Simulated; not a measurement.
# Converging the field response of a Li2O (111) film

Which settings does the induced dipole of a Li2O (111) film need, and which can be cut?

Method: plane-wave DFT, PBE, built-in PAW, in the first sound run; inputs show where later runs differ.

## (1) The starting structure

The cell holds 9 atoms: 6 Li and 3 O. Its edges and angles: a = 3.267 Å, b = 3.267 Å, c = 24.668 Å, α = 90.0°, β = 90.0°, γ = 120.0°. It derives from Li2O (antifluorite Li2O). Vacuum lies along c.

## (2) Run, setting first choice

The first choice: the default cutoff of 420 eV, a 12×12×1 mesh, 18 Å of vacuum, 0.1 V/Å and a tight threshold. Each later run changes one input against this one; other functionals and files bring their own cutoffs.

File input.yaml:

```yaml
crystal:
  lattice:
    - [3.26683333, 0.0, 0.0]
    - [-1.63341666, 2.82916065, 0.0]
    - [0.0, 0.0, 24.6683956091]
  atoms:
    - { symbol: Li, position: [0.66666667, 0.33333333, 0.3648392925] }
    - { symbol: O, position: [0.33333333, 0.66666667, 0.391871434] }
    - { symbol: Li, position: [0.0, 0.0, 0.4189035755] }
    - { symbol: Li, position: [0.33333333, 0.66666667, 0.4729678585] }
    - { symbol: O, position: [0.0, 0.0, 0.5] }
    - { symbol: Li, position: [0.66666667, 0.33333333, 0.5270321415] }
    - { symbol: Li, position: [0.0, 0.0, 0.5810964245] }
    - { symbol: O, position: [0.66666667, 0.33333333, 0.608128566] }
    - { symbol: Li, position: [0.33333333, 0.66666667, 0.6351607075] }
kpoints:
  mp_grid: { grid: [12, 12, 1] }
hamiltonian:
  xc: pbe
scf:
  occupations: { method: fixed }
  convergence: { dr2_threshold: 1.0e-10 }
efield:
  axis: 3
  dipole_correction: true
  ramp_position: 0.97
  ramp_width: 0.06
  amplitude: 0.1
output:
  write_potential: true
  write_density: true
  volumetric_format: npy
```

Command:

```bash
$ dft run input.yaml --threads 2 --pin off --max-ram 3072MiB --backend cpu --events-out ev --progress --plain --runs-dir out
```

Numbers of over 12 decimals in the logs are rounded to 6 here.

What it wrote:

```text
Engine: dft, aarch64-unknown-linux-gnu
Pseudopotentials: kind: paw
Pseudopotential: Li, paw, valence charge 3, recommended cutoff 420 eV (normal), Li.paw
Pseudopotential: O, paw, valence charge 6, recommended cutoff 420 eV (normal), O.paw
Functional definition: PBE
  parameter kappa = 0.804
  parameter beta = 0.066725
  exchange = pbe_x(kappa = kappa, mu = beta*pi^2/3)
  correlation = pbe_c(beta = beta)
Crystal: 9 atoms, lattice volume = 227.995 Å³
Basis set: ecut = 420 eV, 4547 PW (Γ)
Bands: 27, of which v1, the nominal top of the filled ones, is band 18 counted from 1 (17 counted from 0)
Symmetry: 6 space group operations
k-points: 19 of 144 (time reversal used)
Non-local potential: Li, projectors of the file, l = 0: 3, l = 1: 2, l = 2: 1
Non-local potential: O, projectors of the file, l = 0: 2, l = 1: 2, l = 2: 1
PAW form: soft (Blöchl's): semilocal exchange-correlation on the pseudo side does not see the compensation charge
PAW one-centre angular grid: Li, 110 points (default); XC on 64 Gauss nodes
PAW one-centre angular grid: O, 110 points (default); XC on 64 Gauss nodes
Initial density: superposition of atomic densities (neutral atoms: chi_scale 0, normalization atom, screened)
Initial wavefunctions: pseudopotential atomic-orbital guess
Functional: x = pbe(κ = 0.804, μ = 0.219515), c = pbe(β = 0.066725)
SCF iter   1: F=—  HF=-2947.479349 eV  |F-HF|=—  |Δ(HF+E_count)|=         —  Δρ=8.72e-2  dr2=2.50e1  ethr=3.10e-3  p=0.050 e·Å  D=3.99e-2 V/Å  ΔV_dip=-0.98 eV  dr2_dipole=9.50e-4  V_vac-E_F(+/−)=16.72/15.45 eV  ⟨swp⟩=5.7  Hψ=2238  notcnv=0  defer=131
efield: sawtooth ramp at fractional position 0.9700 (set: `efield.ramp_position`, or a place that a band, a saddle search or an elastic batch's reference lends), width 0.0600; the density the first Hamiltonian is built on has a dipole p = 0.050 e·Å; the dipole correction subtracts the counter field D = 3.99e-2 V/Å, which shifts the + side's vacuum level by -0.98 eV against the − side's; the planar-averaged density in the ramp window peaks in size at 3.5e-6 e/Å³
preconditioner: auto → none  [insulator: Δε(μ)=7.290 eV  Ē_g=16.816 eV  n_scr=14 (ndim 8)  ℏωp=12.0 eV  f_vac=0.549  ε∞_Penn≈1.5]
SCF iter   2: F=—  HF=-2941.372931 eV  |F-HF|=—  |Δ(HF+E_count)|=    6.11e0  Δρ=8.03e-2  dr2=9.64e0  ethr=3.10e-3  p=0.026 e·Å  D=2.05e-2 V/Å  ΔV_dip=-0.50 eV  dr2_dipole=1.85e-3  V_vac-E_F(+/−)=4.80/3.05 eV  ⟨swp⟩=3.9  Hψ=1372  notcnv=0  defer=132  κ⁻¹=1.0e0(r=1)
SCF iter   3: F=—  HF=-2939.121332 eV  |F-HF|=—  |Δ(HF+E_count)|=    2.25e0  Δρ=1.15e-2  dr2=6.18e-1  ethr=3.10e-3  p=0.047 e·Å  D=3.75e-2 V/Å  ΔV_dip=-0.92 eV  dr2_dipole=6.28e-4  V_vac-E_F(+/−)=6.86/5.53 eV  ⟨swp⟩=2.9  Hψ=1064  notcnv=0  defer=124  κ⁻¹=3.6e-3(r=2)
SCF iter   4: F=—  HF=-2939.082078 eV  |F-HF|=—  |Δ(HF+E_count)|=   3.93e-2  Δρ=9.60e-3  dr2=5.12e-1  ethr=1.72e-3  p=0.012 e·Å  D=9.52e-3 V/Å  ΔV_dip=-0.23 eV  dr2_dipole=3.52e-3  V_vac-E_F(+/−)=3.15/1.13 eV  ⟨swp⟩=2.9  Hψ=1115  notcnv=0  defer=118  κ⁻¹=1.2e-3(r=3)
SCF iter   5: F=—  HF=-2938.987712 eV  |F-HF|=—  |Δ(HF+E_count)|=   9.44e-2  Δρ=4.69e-3  dr2=1.05e-1  ethr=1.42e-3  p=0.027 e·Å  D=2.16e-2 V/Å  ΔV_dip=-0.53 eV  dr2_dipole=3.52e-4  V_vac-E_F(+/−)=3.81/2.10 eV  ⟨swp⟩=2.1  Hψ=586  notcnv=0  defer=119  κ⁻¹=9.7e-5(r=4)
SCF iter   6: F=—  HF=-2938.963324 eV  |F-HF|=—  |Δ(HF+E_count)|=   2.44e-2  Δρ=8.64e-4  dr2=3.14e-3  ethr=2.92e-4  p=0.032 e·Å  D=2.50e-2 V/Å  ΔV_dip=-0.62 eV  dr2_dipole=2.06e-5  V_vac-E_F(+/−)=4.55/2.92 eV  ⟨swp⟩=2.6  Hψ=720  notcnv=0  defer=133  κ⁻¹=2.0e-5(r=5)
SCF iter   7: F=—  HF=-2938.962790 eV  |F-HF|=—  |Δ(HF+E_count)|=   5.35e-4  Δρ=4.00e-4  dr2=3.60e-4  ethr=8.71e-6  p=0.034 e·Å  D=2.71e-2 V/Å  ΔV_dip=-0.67 eV  dr2_dipole=6.78e-8  V_vac-E_F(+/−)=4.37/2.79 eV  ⟨swp⟩=2.4  Hψ=815  notcnv=0  defer=132  κ⁻¹=3.8e-6(r=6)
SCF iter   8: F=—  HF=-2938.962860 eV  |F-HF|=—  |Δ(HF+E_count)|=   7.02e-5  Δρ=2.06e-4  dr2=2.63e-4  ethr=9.99e-7  p=0.034 e·Å  D=2.72e-2 V/Å  ΔV_dip=-0.67 eV  dr2_dipole=1.07e-7  V_vac-E_F(+/−)=4.37/2.79 eV  ⟨swp⟩=2.1  Hψ=720  notcnv=0  defer=129  κ⁻¹=7.3e-7(r=7)
SCF iter   9: F=—  HF=-2938.962793 eV  |F-HF|=—  |Δ(HF+E_count)|=   6.71e-5  Δρ=4.50e-5  dr2=6.10e-6  ethr=7.29e-7  p=0.034 e·Å  D=2.70e-2 V/Å  ΔV_dip=-0.66 eV  dr2_dipole=4.37e-8  V_vac-E_F(+/−)=4.41/2.83 eV  ⟨swp⟩=2.0  Hψ=635  notcnv=0  defer=119  κ⁻¹=6.3e-8(r=8)
SCF iter  10: F=—  HF=-2938.962794 eV  |F-HF|=—  |Δ(HF+E_count)|=   9.72e-7  Δρ=1.58e-5  dr2=9.20e-7  ethr=1.70e-8  p=0.034 e·Å  D=2.71e-2 V/Å  ΔV_dip=-0.67 eV  dr2_dipole=3.39e-11  V_vac-E_F(+/−)=4.40/2.82 eV  ⟨swp⟩=2.0  Hψ=706  notcnv=0  defer=98  κ⁻¹=6.3e-8(r=8)
SCF iter  11: F=—  HF=-2938.962751 eV  |F-HF|=—  |Δ(HF+E_count)|=   4.26e-5  Δρ=3.76e-6  dr2=2.17e-8  ethr=2.56e-9  p=0.034 e·Å  D=2.71e-2 V/Å  ΔV_dip=-0.67 eV  dr2_dipole=5.12e-10  V_vac-E_F(+/−)=4.40/2.82 eV  ⟨swp⟩=2.3  Hψ=675  notcnv=0  defer=84  κ⁻¹=5.3e-8(r=8)
SCF iter  12: F=—  HF=-2938.962751 eV  |F-HF|=—  |Δ(HF+E_count)|=   1.41e-8  Δρ=1.22e-6  dr2=3.10e-9  ethr=6.04e-11  p=0.034 e·Å  D=2.71e-2 V/Å  ΔV_dip=-0.67 eV  dr2_dipole=2.39e-10  V_vac-E_F(+/−)=4.40/2.82 eV  ⟨swp⟩=2.0  Hψ=708  notcnv=0  defer=84  κ⁻¹=5.8e-8(r=8)
SCF iter  13: F=—  HF=-2938.962751 eV  |F-HF|=—  |Δ(HF+E_count)|=   1.06e-9  Δρ=5.38e-7  dr2=3.96e-10  ethr=8.62e-12  p=0.034 e·Å  D=2.71e-2 V/Å  ΔV_dip=-0.67 eV  dr2_dipole=1.08e-11  V_vac-E_F(+/−)=4.40/2.82 eV  ⟨swp⟩=2.0  Hψ=652  notcnv=0  defer=84  κ⁻¹=8.6e-9(r=8)
SCF iter  14: F=-2938.962751 eV  HF=-2938.962751 eV  |F-HF|=5.78e-11  |Δ(HF+E_count)|=  2.96e-10  Δρ=1.92e-7  dr2=4.75e-11  ethr=1.00e-12  p=0.034 e·Å  D=2.71e-2 V/Å  ΔV_dip=-0.67 eV  dr2_dipole=1.08e-12  V_vac-E_F(+/−)=4.40/2.82 eV  ⟨swp⟩=14.8  Hψ=2675  notcnv=0
SCF 1 converged in 14 iterations: F = -2938.962751 eV  dr2 = 4.75e-11
  greatest PAW one-centre occupation: 1.000 electrons in one spin orbital (limit 2), on the Li atom at site 6 (counted from 0), in its partial waves of l = 0
WARN: The output density's exchange-correlation potential varies sharply where the density is thin. Do not read a vacuum level from v_tot or v_xc, or from such a field of the output density. On a cell that repeats whose density bears no net charge and no dipole along the vacuum's axis use v_es (v_loc + v_h of the components); under efield.dipole_correction with no amplitude use v_es + v_field, which holds any externa [...]
SCF converged after 14 iterations
Stability not checked: this state was not tested for a lower state beside it, because the mixer in use, unlike msr1, does not test its closes by its own steps (another_mixer; see scf.mixing.algorithm and scf.lower_state_search)
Free energy (F): -2938.962751 eV
Harris-Foulkes:  -2938.962751 eV  (|F-HF|=5.78e-11)
Internal energy: -2938.962751 eV  (E = F + TS)
E sigma→0 (E₀):  -2938.962751 eV
Fermi energy:    -1.496341 eV
Dipole field:    D = 0.027059 V/Å  (p = 0.034094 e·Å, saw-weighted, corrected)
Work function:   not extracted (applied field tilts the vacuum); planar V_es + V_field profile in the machine report
Levels:          The Fermi level and band energies are counted from a zero that moves with the ramp; work functions are not
--- Per-component energies (eV) ---
  E_band       = -681.830186
  E_kinetic    = 664.319726
  E_local      = -26134.886744  (includes V_loc(G=0)·N_el)
  E_nonlocal   = -54.572535
  E_hartree    = 12699.444452
  E_xc         = -291.345340
  E_vxc        = -372.712347  (∫ρ·V_xc dr)
  E_paw        = -600.271312  (= ΣΔE_a)
  E_vpaw       = -182.872277  (= ΣTr[D̂ρ^β])
  E_aug_tail   = 0.007737  (compensation charges beyond the density's cutoff)
  E_efield     = -0.002948  (sawtooth field / dipole correction)
  E_vefield    = -0.002487  (∫n·V_field dr)
  E_ewald      = 10778.344211
  E_smearing   = -0.000000  (= −TS)
  E_closure    = 0.000000  (closes the sum)
  Σ components = -2938.962751   (vs F -2938.962751, Δ=0.00e0)
--- Band table (eV; the first three rows and the last of 19) ---
  k-point 0: bands = [... 14 lower, -1.6713, -1.6713, -1.4963, -1.4963, 0.9321, 1.4431, 1.9851, 3.0304, ... 5 higher]
  k-point 1: bands = [... 14 lower, -1.7776, -1.7206, -1.6425, -1.5324, 1.0514, 1.5597, 2.1133, 3.1552, ... 5 higher]
  k-point 2: bands = [... 14 lower, -2.0442, -1.8553, -1.8464, -1.6327, 1.4033, 1.9038, 2.4955, 3.5276, ... 5 higher]
  k-point 18: bands = [... 14 lower, -2.7228, -2.5034, -2.3236, -2.1669, 5.6804, 5.8224, 5.9814, 6.3040, ... 5 higher]
```

Wall time 7.6 s (2 threads of Arm Neoverse V2, shared host); peak memory 0.43 GiB.

Numbers from this step:

```
gap on the k-mesh                       : 2.428 eV
dipole along the normal                 : 0.03409 e·Å
equivalent conductor thickness p/(ε₀AE) : 6.675 Å
```

Running mean over 2.667 Å of the planar mean, with the applied field; the ramp of the sawtooth is left out. The electron's electrostatic potential energy less the highest filled level by z:

```csv
z (Å),electron's electrostatic potential energy less the highest filled level (eV)
4,3.15
5,3.25
6,3.33
7,3.26
8,1.79
9,-0.874
10,-1.66
11,-1.66
12,-1.63
13,-1.59
14,-1.56
15,-1.42
16,0.0912
17,2.87
18,3.80
19,3.97
20,4.08
21,4.18
```

The dipole corresponds to a conductor 6.675 Å thick.

## (3) Run, box 24.7 Å

input.yaml: that of step 2 with these lines changed.

```diff
@@ -28,2 +28,4 @@
   amplitude: 0.1
+basis:
+  ecutwfc: "250 eV"
 output:
```

What it wrote:

```text
Warning: basis.ecutwfc = 250 eV is below the records' recommended 420 eV, and the density's cutoff is lower with it unless basis.ecutrho_ratio is high enough to keep the records' density cutoff: compare with a run at a higher cutoff
[...]
k-point 0: bands = [... 14 lower, -1.6712, -1.6712, -1.4863, -1.4863, 0.8623, 1.3821, 1.7489, 2.8237, ... 5 higher]
  k-point 1: bands = [... 14 lower, -1.7766, -1.7317, -1.6443, -1.5138, 0.9792, 1.4948, 1.8763, 2.9472, ... 5 higher]
  k-point 2: bands = [... 14 lower, -2.0712, -1.8635, -1.8604, -1.6224, 1.3322, 1.8385, 2.2580, 3.3203, ... 5 higher]
  k-point 18: bands = [... 14 lower, -2.7822, -2.5667, -2.3771, -2.2201, 5.6419, 5.7824, 5.9319, 6.2531, ... 5 higher]
[key lines of the parts left out:]
SCF converged after 13 iterations
Free energy (F): -2933.187672 eV
Fermi energy:    -1.486297 eV
Dipole field:    D = 0.027273 V/Å  (p = 0.034363 e·Å, saw-weighted, corrected)
```

Elapsed: 3.8 s, on 2 threads; peak memory 0.31 GiB; 7.4 s of CPU time.

The dipole corresponds to a conductor 6.728 Å thick, +0.79 % from the first choice, at 0.49 times its CPU time.

## (4) Single point, box 24.7 Å

input.yaml: that of step 3 with these lines changed.

```diff
@@ -29,3 +29,3 @@
 basis:
-  ecutwfc: "250 eV"
+  ecutwfc: "330 eV"
 output:
```

What it wrote:

```text
[...]
Crystal: 9 atoms, lattice volume = 227.995 Å³
Basis set: ecut = 330 eV, 3097 PW (Γ)
Bands: 27, of which v1, the nominal top of the filled ones, is band 18 counted from 1 (17 counted from 0)
Symmetry: 6 space group operations
k-points: 19 of 144 (time reversal used)
[...]
k-point 0: bands = [... 14 lower, -1.6767, -1.6767, -1.5018, -1.5018, 0.9202, 1.4342, 1.9245, 2.9795, ... 5 higher]
  k-point 1: bands = [... 14 lower, -1.7817, -1.7251, -1.6464, -1.5367, 1.0399, 1.5512, 2.0528, 3.1044, ... 5 higher]
  k-point 2: bands = [... 14 lower, -2.0456, -1.8602, -1.8487, -1.6366, 1.3923, 1.8954, 2.4350, 3.4771, ... 5 higher]
  k-point 18: bands = [... 14 lower, -2.7259, -2.5083, -2.3290, -2.1722, 5.6775, 5.8197, 5.9762, 6.2992, ... 5 higher]
[key lines of the parts left out:]
SCF converged after 14 iterations
Free energy (F): -2938.423737 eV
Fermi energy:    -1.501842 eV
Dipole field:    D = 0.027068 V/Å  (p = 0.034106 e·Å, saw-weighted, corrected)
```

Run time: 6.3 s. Hardware: 2 threads; peak memory 0.36 GiB.

The dipole corresponds to a conductor 6.677 Å thick, +0.03 % from the first choice, at 0.82 times its CPU time.

## (5) Single point, box 24.7 Å (run 2)

input.yaml: that of step 4 with these lines changed.

```diff
@@ -29,3 +29,3 @@
 basis:
-  ecutwfc: "330 eV"
+  ecutwfc: "600 eV"
 output:
```

What it wrote:

```text
[...]
Crystal: 9 atoms, lattice volume = 227.995 Å³
Basis set: ecut = 600 eV, 7683 PW (Γ)
Bands: 27, of which v1, the nominal top of the filled ones, is band 18 counted from 1 (17 counted from 0)
Symmetry: 6 space group operations
k-points: 19 of 144 (time reversal used)
[...]
k-point 0: bands = [... 14 lower, -1.6709, -1.6709, -1.4957, -1.4957, 0.9323, 1.4432, 1.9963, 3.0391, ... 5 higher]
  k-point 1: bands = [... 14 lower, -1.7771, -1.7201, -1.6420, -1.5318, 1.0516, 1.5598, 2.1245, 3.1639, ... 5 higher]
  k-point 2: bands = [... 14 lower, -2.0440, -1.8550, -1.8461, -1.6322, 1.4035, 1.9039, 2.5066, 3.5362, ... 5 higher]
  k-point 18: bands = [... 14 lower, -2.7226, -2.5032, -2.3236, -2.1669, 5.6807, 5.8226, 5.9815, 6.3041, ... 5 higher]
[key lines of the parts left out:]
SCF converged after 14 iterations
Free energy (F): -2938.980770 eV
Fermi energy:    -1.495739 eV
Dipole field:    D = 0.027058 V/Å  (p = 0.034093 e·Å, saw-weighted, corrected)
```

The job ended after 12 s (2 threads; peak memory 0.56 GiB).

The dipole corresponds to a conductor 6.675 Å thick, -0.00 % from the first choice, at 1.6 times its CPU time.

## (6) Run, box 24.7 Å (run 2)

input.yaml: that of step 5 with these lines changed.

```diff
@@ -16,3 +16,3 @@
 kpoints:
-  mp_grid: { grid: [12, 12, 1] }
+  mp_grid: { grid: [1, 1, 1] }
 hamiltonian:
@@ -28,4 +28,2 @@
   amplitude: 0.1
-basis:
-  ecutwfc: "600 eV"
 output:
```

What it wrote:

```text
[...]
Crystal: 9 atoms, lattice volume = 227.995 Å³
Basis set: ecut = 420 eV, 4547 PW (Γ)
Bands: 27, of which v1, the nominal top of the filled ones, is band 18 counted from 1 (17 counted from 0)
Symmetry: 6 space group operations
k-points: 1
[...]
Internal energy: -2929.314390 eV  (E = F + TS)
E sigma→0 (E₀):  -2929.314390 eV
Fermi energy:    -1.839811 eV
Dipole field:    D = 0.034055 V/Å  (p = 0.042908 e·Å, saw-weighted, corrected)
Work function:   not extracted (applied field tilts the vacuum); planar V_es + V_field profile in the machine report
[...]
--- Band table (eV) ---
  k-point 0: bands = [... 14 lower, -1.9772, -1.9772, -1.8398, -1.8398, 0.9541, 1.2752, 2.5966, 3.2611, ... 5 higher]
[key lines of the parts left out:]
SCF converged after 15 iterations
Free energy (F): -2929.314390 eV
```

Elapsed: 0.71 s, on 2 threads; peak memory 0.29 GiB; 1.2 s of CPU time.

The dipole corresponds to a conductor 8.401 Å thick, +25.85 % from the first choice, at 0.082 times its CPU time.

## (7) Single point, box 24.7 Å (run 3)

input.yaml: that of step 6 with these lines changed.

```diff
@@ -16,3 +16,3 @@
 kpoints:
-  mp_grid: { grid: [1, 1, 1] }
+  mp_grid: { grid: [2, 2, 1] }
 hamiltonian:
```

What it wrote:

```text
[...]
Crystal: 9 atoms, lattice volume = 227.995 Å³
Basis set: ecut = 420 eV, 4547 PW (Γ)
Bands: 27, of which v1, the nominal top of the filled ones, is band 18 counted from 1 (17 counted from 0)
Symmetry: 6 space group operations
k-points: 2 of 4
[...]
Fermi energy:    -1.403384 eV
Dipole field:    D = 0.028708 V/Å  (p = 0.036172 e·Å, saw-weighted, corrected)
Work function:   not extracted (applied field tilts the vacuum); planar V_es + V_field profile in the machine report
[...]
--- Band table (eV) ---
  k-point 0: bands = [... 14 lower, -1.5709, -1.5709, -1.4034, -1.4034, 0.9341, 1.4248, 2.0073, 3.0259, ... 5 higher]
  k-point 1: bands = [... 14 lower, -2.2763, -2.2036, -1.9637, -1.8843, 3.7636, 4.5392, 5.2375, 5.5277, ... 5 higher]
[key lines of the parts left out:]
SCF converged after 14 iterations
Free energy (F): -2938.364545 eV
```

Elapsed: 0.83 s, on 2 threads; peak memory 0.34 GiB; 1.5 s of CPU time.

The dipole corresponds to a conductor 7.082 Å thick, +6.10 % from the first choice, at 0.098 times its CPU time.

## (8) Single point, box 24.7 Å (run 4)

input.yaml: that of step 7 with these lines changed.

```diff
@@ -16,3 +16,3 @@
 kpoints:
-  mp_grid: { grid: [2, 2, 1] }
+  mp_grid: { grid: [6, 6, 1] }
 hamiltonian:
```

What it wrote:

```text
[...]
Crystal: 9 atoms, lattice volume = 227.995 Å³
Basis set: ecut = 420 eV, 4547 PW (Γ)
Bands: 27, of which v1, the nominal top of the filled ones, is band 18 counted from 1 (17 counted from 0)
Symmetry: 6 space group operations
k-points: 7 of 36 (time reversal used)
[...]
k-point 0: bands = [... 14 lower, -1.6712, -1.6712, -1.4962, -1.4962, 0.9321, 1.4431, 1.9851, 3.0304, ... 5 higher]
  k-point 1: bands = [... 14 lower, -2.0441, -1.8552, -1.8463, -1.6325, 1.4034, 1.9039, 2.4956, 3.5277, ... 5 higher]
  k-point 2: bands = [... 14 lower, -2.3731, -2.2044, -1.9117, -1.9078, 2.7625, 3.2163, 3.9921, 4.6386, ... 5 higher]
  k-point 6: bands = [... 14 lower, -2.7227, -2.5033, -2.3235, -2.1667, 5.6805, 5.8225, 5.9815, 6.3041, ... 5 higher]
[key lines of the parts left out:]
SCF converged after 14 iterations
Free energy (F): -2938.962689 eV
Fermi energy:    -1.496211 eV
Dipole field:    D = 0.027057 V/Å  (p = 0.034091 e·Å, saw-weighted, corrected)
```

The job ended after 2.8 s (2 threads; peak memory 0.37 GiB).

The dipole corresponds to a conductor 6.675 Å thick, -0.01 % from the first choice, at 0.35 times its CPU time.

## (9) Run, box 24.7 Å (run 3)

input.yaml: that of step 8 with these lines changed.

```diff
@@ -16,3 +16,3 @@
 kpoints:
-  mp_grid: { grid: [6, 6, 1] }
+  mp_grid: { grid: [24, 24, 1] }
 hamiltonian:
```

What it wrote:

```text
[...]
Crystal: 9 atoms, lattice volume = 227.995 Å³
Basis set: ecut = 420 eV, 4547 PW (Γ)
Bands: 27, of which v1, the nominal top of the filled ones, is band 18 counted from 1 (17 counted from 0)
Symmetry: 6 space group operations
k-points: 61 of 576 (time reversal used)
[...]
k-point 0: bands = [... 14 lower, -1.6713, -1.6713, -1.4963, -1.4963, 0.9321, 1.4431, 1.9851, 3.0304, ... 5 higher]
  k-point 1: bands = [... 14 lower, -1.6999, -1.6838, -1.5356, -1.5054, 0.9621, 1.4724, 2.0172, 3.0616, ... 5 higher]
  k-point 2: bands = [... 14 lower, -1.7776, -1.7206, -1.6425, -1.5324, 1.0514, 1.5597, 2.1133, 3.1552, ... 5 higher]
  k-point 60: bands = [... 14 lower, -2.7228, -2.5034, -2.3236, -2.1669, 5.6804, 5.8224, 5.9814, 6.3040, ... 5 higher]
[key lines of the parts left out:]
SCF converged after 14 iterations
Free energy (F): -2938.962737 eV
Fermi energy:    -1.496339 eV
Dipole field:    D = 0.027059 V/Å  (p = 0.034094 e·Å, saw-weighted, corrected)
```

It took 23 s on 2 threads; peak memory 0.66 GiB; 46 s of CPU time.

The dipole corresponds to a conductor 6.675 Å thick, -0.00 % from the first choice, at 3.1 times its CPU time.

(Part 1 of 3 ends here.)

[Logs are printed without paths, hosts, clocks, repeated set-up lines and the standing remarks that a program may print on its own settings, such as how far it seeks lower states.]

[Hosts, paths, dates, database ids (printed as entryN), source tags and the programs' standing remarks are cut or masked in the printed files.]

[Maps of the electrostatic potential energy from the program leave out the sawtooth potential of an applied field or a dipole correction, so their vacuum need not be flat; planar profiles and work functions include it.]
